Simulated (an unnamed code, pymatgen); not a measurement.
**From a powder pattern to the unit cell**

The list is the powder pattern of one crystalline phase, taken with Cu Kα (mean) X-rays, λ = 1.54184 Å. Its formula is Zn3Pb.

Calculated pattern (pymatgen): kinematic powder X-ray diffraction, neutral independent atoms without anomalous dispersion, Lorentz-polarisation factor of an unpolarised beam without monochromator, no thermal factor. Listed are lines of intensity 2 or more between 0° and 85°.

```
2θ (°)      I
22.671   23.1
26.237   12.3
37.444  100.0
44.219   13.0
46.296    3.8
53.991   17.2
59.294    5.8
60.995    5.3
67.551   34.5
72.266    4.5
79.874   10.8
84.345    4.8
```

**Task.** Index the lines, give the cell and say what the absences tell of the space group.

Take 1/d² = (2 sin θ/λ)² for each line. The values are whole multiples N of one number, 0.021668 Å⁻², so the metric is cubic with N = h² + k² + l².

| 2θ (°) | 1/d² (Å⁻²) | N | hkl | a = d√N (Å) |
| --- | --- | --- | --- | --- |
| 22.671 | 0.06500 | 3 | 111 | 6.7934 |
| 26.237 | 0.08668 | 4 | 200 | 6.7933 |
| 37.444 | 0.17335 | 8 | 220 | 6.7933 |
| 44.219 | 0.23836 | 11 | 311 | 6.7933 |
| 46.296 | 0.26002 | 12 | 222 | 6.7934 |
| 53.991 | 0.34669 | 16 | 400 | 6.7934 |
| 59.294 | 0.41170 | 19 | 331 | 6.7933 |
| 60.995 | 0.43337 | 20 | 420 | 6.7934 |
| 67.551 | 0.52004 | 24 | 422 | 6.7934 |
| 72.266 | 0.58504 | 27 | 511, 333 | 6.7934 |
| 79.874 | 0.69339 | 32 | 440 | 6.7934 |
| 84.345 | 0.75840 | 35 | 531 | 6.7934 |

Cell: a = 6.7934 Å; volume 313.5 Å³.

All indices obey h, k, l all odd or all even, so the lattice is face-centred (F). The space group sets no further condition on zones or rows. Absences alone leave F23, Fm-3, F432, F-43m and Fm-3m; intensities must choose among them.

In the model, 4 formula units of Zn3Pb fill the cell, 19.6 Å³ a site, density 8.55 g/cm³.

Structure used (Zn₃Pb, Fm-3m (no. 225)):

```csv
site,atom,x,y,z
4a,Pb,0,0,0
4b,Zn,1/2,0,0
8c,Zn,1/4,1/4,3/4
```

The structure is made up (other elements in a known structure type) and was relaxed with DFT (r2SCAN) in that symmetry; it need not be stable.

Wall times of the underlying runs (Zn3Pb), all on 4 threads of AMD EPYC 7R13 (Zen 3), shared host:

| program | run | level | atoms | k-mesh | cutoff | wall time |
| --- | --- | --- | --- | --- | --- | --- |
| pymatgen | X-ray powder pattern | – | – | – | – | 1.4 s |
| unnamed code | cell relaxation | r2SCAN | 4 | 7×7×7 | 500 eV | 4.2 s |

[Logs are printed without paths, hosts, clocks, repeated set-up lines and the standing remarks that a program may print on its own settings, such as how far it seeks lower states.]

[A formula made up here can match a known compound.]
